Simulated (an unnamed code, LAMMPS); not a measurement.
# A frame of liquid 56SiO2-7Al2O3-9FeO-14MgO-7CaO-5Na2O-2K2O (mol %) from 1700 K, run at 300 K (122 atoms) in motion, part 2 of 2

Wanted: a short trajectory of a frame of liquid 56SiO2-7Al2O3-9FeO-14MgO-7CaO-5Na2O-2K2O (mol %) from 1700 K, run at 300 K (122 atoms) with its pair distributions.

unnamed code; Kohn-Sham DFT, PBE, PAW (set soft_2), plane waves.

The cell: 24 Si, 6 Al, 4 Fe, 6 Mg, 3 Ca, 4 Na, 2 K and 73 O. The starting topology of bonds comes from the classical model. The cell was made at 1700 K but the dynamics is set to 300 K: the trajectory isn't one at 1700 K. Without a Hubbard term or exact exchange, open shells on Fe are likely too delocalised. The Brillouin zone is sampled at Γ only, in a cell whose shortest periodic width is 12 Å.

So far, density (g/cm³): step 5 (distances and neighbours late in the run) 2.56.

## Step 6: Single point at the last frame

The last frame is solved again with fuller output, to read the electronic structure of a thermally displaced geometry.

Contents of input.yaml:

```yaml
crystal:
  lattice:
    - [11.99882, 0.0, 0.0]
    - [0.0, 11.99882, 0.0]
    - [0.0, 0.0, 11.99882]
  atoms:
    - { symbol: Si, position: [0.23737, 0.45771, 0.64073] }
    - { symbol: Si, position: [0.07372, 0.74715, 0.14112] }
    - { symbol: Si, position: [0.03691, 0.31522, 0.23151] }
    - { symbol: Si, position: [0.17904, 0.62042, 0.84329] }
    - { symbol: Si, position: [0.00871, 0.84816, 0.61427] }
    - { symbol: Si, position: [0.93104, 0.6644, 0.80256] }
    - { symbol: Si, position: [0.91926, 0.45276, 0.661] }
    - { symbol: Si, position: [0.31907, 0.24438, 0.03383] }
    - { symbol: Si, position: [0.38594, 0.62188, 0.49874] }
    - { symbol: Si, position: [0.54358, 0.89916, 0.30272] }
    - { symbol: Si, position: [0.56044, 0.49278, 0.82686] }
    - { symbol: Si, position: [0.75205, 0.37543, 0.96715] }
    - { symbol: Si, position: [0.75076, 0.62029, 0.29159] }
    - { symbol: Si, position: [0.21352, 0.09744, 0.85826] }
    - { symbol: Si, position: [0.65151, 0.95488, 0.69435] }
    - { symbol: Si, position: [0.79451, 0.37429, 0.23245] }
    - { symbol: Si, position: [0.42118, 0.88169, 0.96127] }
    - { symbol: Si, position: [0.25704, 0.84538, 0.54561] }
    - { symbol: Si, position: [0.64731, 0.28771, 0.44139] }
    - { symbol: Si, position: [0.35645, 0.50147, 0.99944] }
    - { symbol: Si, position: [0.15103, 0.91811, 0.33134] }
    - { symbol: Si, position: [0.01643, 0.06708, 0.51052] }
    - { symbol: Si, position: [0.22863, 0.14846, 0.2857] }
    - { symbol: Si, position: [0.05136, 0.47262, 0.44797] }
    - { symbol: Al, position: [0.58727, 0.76116, 0.53283] }
    - { symbol: Al, position: [0.02434, 0.22747, 0.68037] }
    - { symbol: Al, position: [0.17594, 0.85913, 0.94516] }
    - { symbol: Al, position: [0.70643, 0.72152, 0.7571] }
    - { symbol: Al, position: [0.44445, 0.10647, 0.43906] }
    - { symbol: Al, position: [0.80357, 0.12795, 0.59769] }
    - { symbol: Fe, position: [0.54292, 0.09724, 0.92719], spin: 4.0 }
    - { symbol: Fe, position: [0.46943, 0.33324, 0.6045], spin: 4.0 }
    [... 84 atom lines left out ...]
    - { symbol: O, position: [0.08998, 0.60036, 0.40254] }
    - { symbol: O, position: [0.0437, 0.83584, 0.04092] }
    - { symbol: O, position: [0.6573, 0.46125, 0.92941] }
    - { symbol: O, position: [0.71322, 0.23527, 0.5506] }
    - { symbol: O, position: [0.19784, 0.69645, 0.1821] }
    - { symbol: O, position: [0.73005, 0.57695, 0.41674] }
magnetization:
  spin_polarized: true
kpoints:
  mp_grid: { grid: [1, 1, 1] }
hamiltonian:
  xc: pbe
scf:
  occupations: { method: gaussian, width: 0.05 }
  lower_state_search: "off"
output:
  forces: true
  stress: true
  populations: true
  dos:
    method: { smearing: { sigma: 0.1 } }
    de: 0.1
    projected: { site_lists: { Al: [Al], Ca: [Ca], Fe: [Fe], K: [K], Mg: [Mg] } }
  eigenvalues: true
  write_density: true
  write_potential: true
  volumetric_format: npy
```

Command:

```
$ dft run input.yaml --threads 8 --pin off --max-ram 15872MiB --backend cpu --events-out ev --progress --plain --runs-dir out
```

It took 2 min on 8 threads of Arm Neoverse V1, shared host; peak memory 4.6 GiB.

Numbers from this run:

- free energy: -103956.3894 eV
- free energy per atom: -852.1016 eV/atom
- SCF cycles: 45
- pressure: -3.175 GPa
- r.m.s. force component: 1.272 eV/Å
- longest force: 5.671 eV/Å
- Fermi energy: 6.134 eV
- levels partly filled by over 2 per cent: 2
- total moment: 8.134 μB
- absolute moment: 16.32 μB
- spilling of the projection: 0.0107

Length of the force by element:

| element | coordination | atoms | mean length of the force (eV/Å) | spread | least | most |
| --- | --- | --- | --- | --- | --- | --- |
| Al | all | 6 | 2.38 | 1.04 | 0.667 | 4.08 |
| Ca | all | 3 | 1.49 | 0.148 | 1.30 | 1.66 |
| Fe | all | 4 | 1.52 | 0.356 | 0.921 | 1.83 |
| K | all | 2 | 0.960 | 0.0105 | 0.949 | 0.970 |
| Mg | all | 6 | 1.77 | 1.07 | 0.406 | 3.54 |
| Na | all | 4 | 0.878 | 0.401 | 0.466 | 1.39 |
| O | all | 73 | 1.76 | 0.859 | 0.427 | 4.54 |
| Si | all | 24 | 2.79 | 1.23 | 1.08 | 5.67 |

Löwdin charges by element (they lack the spilled electrons, 0.067 e an atom on average):

| element | coordination | atoms | mean charge (e) | spread | least | most |
| --- | --- | --- | --- | --- | --- | --- |
| Al | all | 6 | 1.25 | 0.018 | 1.23 | 1.28 |
| Ca | all | 3 | 1.79 | 0.0033 | 1.78 | 1.79 |
| Fe | all | 4 | 1.22 | 0.0477 | 1.14 | 1.26 |
| K | all | 2 | 0.844 | 0.006 | 0.839 | 0.850 |
| Mg | all | 6 | 1.64 | 0.0108 | 1.63 | 1.66 |
| Na | all | 4 | 0.81 | 0.0194 | 0.780 | 0.829 |
| O | all | 73 | -0.876 | 0.0886 | -1.08 | -0.744 |
| Si | all | 24 | 1.65 | 0.0453 | 1.56 | 1.72 |

Magnetic moments by element:

| element | coordination | atoms | mean moment (μB) | spread | least | most |
| --- | --- | --- | --- | --- | --- | --- |
| Al | all | 6 | 4.0e-4 | 6.0e-4 | -1.0e-4 | 0.0014 |
| Ca | all | 3 | -4.0e-4 | 9.0e-4 | -0.0016 | 2.0e-4 |
| Fe | all | 4 | 1.60 | 2.76 | -3.19 | 3.24 |
| K | all | 2 | -0.0022 | 0.0013 | -0.0035 | -9.0e-4 |
| Mg | all | 6 | 1.0e-4 | 2.0e-4 | -1.0e-4 | 5.0e-4 |
| Na | all | 4 | -4.0e-4 | 3.0e-4 | -9.0e-4 | -1.0e-4 |
| O | all | 73 | 0.0081 | 0.0307 | -0.0697 | 0.149 |
| Si | all | 24 | 7.0e-4 | 0.0017 | -0.0018 | 0.007 |

Density of states as counts of states in windows of 1 eV (from the Fermi level), total and the larger projections:

| from (eV) | to (eV) | total up | total down | Fe d |
| --- | --- | --- | --- | --- |
| -10 | -9 | 7.6 | 7.6 | 0.0 |
| -9 | -8 | 14.7 | 14.5 | 0.2 |
| -8 | -7 | 22.8 | 22.0 | 0.6 |
| -7 | -6 | 31.4 | 31.1 | 1.2 |
| -6 | -5 | 43.4 | 41.8 | 2.9 |
| -5 | -4 | 41.3 | 42.5 | 3.0 |
| -4 | -3 | 37.6 | 36.8 | 4.2 |
| -3 | -2 | 17.3 | 13.8 | 7.5 |
| -2 | -1 | 5.9 | 1.9 | 2.2 |
| -1 | 0 | 1.4 | 2.9 | 3.6 |
| 0 | 1 | 4.8 | 9.9 | 9.5 |
| 1 | 2 | 3.8 | 6.8 | 3.8 |
| 2 | 3 | 11.0 | 11.1 | 0.4 |
| 3 | 4 | 16.7 | 16.7 | 0.2 |
| 4 | 5 | 23.8 | 23.6 | 0.1 |

Between -26 and -10 eV lie 222 more states.

The stored curve holds about 660 of the 760 electrons; the rest, give or take the few that broadening carries across the Fermi level, lie in deeper levels below its range.

Not all projections were asked for or kept, so they needn't add up to the total.

The levels nearest the highest filled one (over half full), pooled over k-points and spins:

| level less the highest filled one (eV) | occupation |
| --- | --- |
| -1.44 | 1 |
| -1.08 | 1 |
| -0.641 | 1 |
| -0.618 | 1 |
| -0.0544 | 0.999 |
| 0 | 0.934 |
| 0.106 | 0.067 |
| 0.21 | 0 |
| 0.261 | 0 |
| 0.294 | 0 |
| 0.368 | 0 |
| 0.441 | 0 |

Spin density in the bc plane at fractional x = 0.016, with atoms of Si and Al and Mg and Na and O within 0.2 Å of it.

Ten even steps from '0' (-1.87 × 1e-3 e/Å³) to '9' (0.41 × 1e-3 e/Å³), each cell a mean:
```
7777777888888888788888888888888877
7777777788888888788888888888888777
7788887888888888888877888888888888
8878888888888888888877888888888888
8888888888888888888887778888888888
8777789987788888888777778888888888
7776447878888788888776778888888888
7875214788888888888777778888888887
0676435788888888888877788888887763
5787778888888888888888888888887655
8888887888888888888888888888887778
8888888888888877777888888888888888
8888888888888877777888888888888888
8888888888888887778888888888888888
8888888888888888888888888888888888
8888888888888778888888888888888888
8888888888888888888888888888888888
8888888888888888888888888888888888
8888888888888888888888888888888888
8888888888888888888888888888888888
8777778888888888888887788888888888
7777778888888888888887778888888888
7777777888888888888888888888877887
7777777888888888888888888888878877
```
Columns run along b (12.0 Å), rows up along c (12.0 Å). Atoms in or near the plane, at fractional coordinates: Si at (0.85, 0.61), Si at (0.07, 0.51), Al at (0.23, 0.68), Mg at (0.51, 0.04), Na at (0.29, 0.88), O at (0.62, 0.89), O at (0.37, 0.71), O at (0.98, 0.62).

Valence density in the bc plane at fractional x = 0.016, with atoms of Si and Al and Mg and Na and O within 0.2 Å of it. It is the smooth field of the valence electrons, not physical close to the nuclei.

Ten steps, logarithmic in the rise over the least value, from '0' (0 e/Å³) to '9' (15 e/Å³), each cell a mean:
```
0000000000100000122222210012321000
0000000026641000002466521000000000
0000000159982000002577631000000000
0000000037861000001356531000000000
0000000011111110000122221222210000
0000011111235431000111112345421000
1000011002468753101111111355421111
4210010001357753111111001234322234
7421111111223321100000000122112468
7521223321001111110000000112112467
4322334321000112221000000122322234
2101333320000123321100000122321112
3221221100000122222111100112211012
4321100000012332122222225521100123
4321000000146653212232247741000123
2110000001257764211111124421111012
0000001111235542100000000123432100
0000001122123211000000000125664100
0000001122112210000011221124553100
0000000011223321000124543222221000
0000000001123432101246764322210000
0000000000123332243235653234442100
0000000000011112798412221236764200
0000000000000002698411000135663100
```
Columns run along b (12.0 Å), rows up along c (12.0 Å). Atoms in or near the plane, at fractional coordinates: Si at (0.85, 0.61), Si at (0.07, 0.51), Al at (0.23, 0.68), Mg at (0.51, 0.04), Na at (0.29, 0.88), O at (0.62, 0.89), O at (0.37, 0.71), O at (0.98, 0.62).

Mean Löwdin charges: Al +1.25, Ca +1.79, Fe +1.22, K +0.84, Mg +1.64, Na +0.81 e (they miss 1.1 % of the electrons, so they add up to more than the cell's charge). The cell holds a total moment of 8.13 μB, from site moments of up to 3.2 μB that point both ways; no search proves this magnetic order the lowest.

A closer look about Si13, which bears the longest force: 13 atoms, nearest first, numbered in the order of the input, with positions taken from that point.

| atom | x | y | z | distance (Å) | Löwdin charge (e) | moment (μB) | Fx | Fy | Fz (eV/Å) |
| --- | --- | --- | --- | --- | --- | --- | --- | --- | --- |
| Si13 | 0.00 | 0.00 | 0.00 | 0.00 | 1.58 | 0.00 | 4.76 | -1.18 | 2.84 |
| O57 | -1.13 | 0.06 | -1.05 | 1.54 | -1.04 | 0.00 | -1.48 | 0.29 | -2.41 |
| O122 | -0.25 | -0.52 | 1.50 | 1.61 | -1.01 | 0.00 | -0.50 | -0.07 | -1.16 |
| O73 | 1.02 | 1.31 | 0.06 | 1.66 | -1.03 | 0.00 | -0.15 | 0.37 | 0.49 |
| O75 | 1.14 | -1.40 | -0.65 | 1.92 | -0.77 | 0.00 | -1.87 | -1.50 | 0.09 |
| Mg38 | -2.89 | 0.28 | -0.64 | 2.98 | 1.63 | 0.00 | -2.09 | 0.81 | 0.21 |
| Si16 | 0.52 | -2.95 | -0.71 | 3.08 | 1.64 | 0.00 | 1.63 | 0.09 | -3.01 |
| O116 | -1.79 | 2.25 | 1.33 | 3.17 | -0.94 | 0.00 | 0.12 | 0.68 | -0.90 |
| Mg35 | 2.78 | 1.26 | 1.18 | 3.27 | 1.63 | 0.00 | -1.61 | -0.70 | -1.44 |
| O70 | 2.87 | 0.37 | -1.89 | 3.46 | -0.96 | 0.00 | -1.05 | -2.44 | -0.53 |
| Mg40 | -1.06 | -1.02 | 3.14 | 3.46 | 1.66 | 0.00 | 0.17 | 0.35 | 0.10 |
| O52 | -0.32 | -3.50 | 0.50 | 3.55 | -0.79 | 0.00 | -1.63 | -0.90 | 2.91 |
| Ca42 | 0.14 | 3.22 | 1.56 | 3.58 | 1.79 | 0.00 | 1.57 | 0.06 | -0.54 |

## Step 7: What came out

```
mean temperature, second half                                : 1252 K
temperature swing, second half                               : 95.04 K
slope of the conserved energy against time, by least squares : -6.823 meV/atom/ps
free energy per atom                                         : -852.1016 eV/atom
pressure                                                     : -3.175 GPa
r.m.s. force component                                       : 1.272 eV/Å
wall time of the 3 DFT runs                                  : 31 min
```

**Reading.** Over the second half of 26 fs the temperature averages 1252 K, rising from about 1156 to 1390 K (means over the first and last quarter of that half). The conserved energy stays within 0.40 meV/atom, peak to peak. The mean temperature of 1252 K lies well off the 300 K of the input, so the thermostat hasn't yet brought the run to equilibrium. The run spans 0.03 ps, too short for its means to be equilibrium values. 2 levels are partly filled by over 2 % (at Γ alone), and the list of levels jumps by 0.56 eV between -0.62 and -0.05 eV: the Fermi level sits among few, sparse states, as in an open d or f shell, at a band edge, among defect levels or in a metal whose levels bunch into shells on a coarse mesh. The cell holds a total moment of 8.13 μB, from site moments of up to 3.2 μB that point both ways; no search proves this magnetic order the lowest.

**Limits.** In the spin-polarised runs the search for a state of lower energy was switched off. The run was spin polarised, started with 3 moments up and 1 down in a pattern of our own, ending at 8.1 μB in the cell; that starting order needn't be the real material's, and it bears on forces, charges and levels. The pressure of -3.2 GPa is that of one thermal frame at a volume set beforehand, without the kinetic term.

[Logs are printed without paths, hosts, clocks, repeated set-up lines and the standing remarks that a program may print on its own settings, such as how far it seeks lower states.]

[Hosts, paths, dates, database ids (printed as entryN), source tags and the programs' standing remarks are cut or masked in the printed files.]
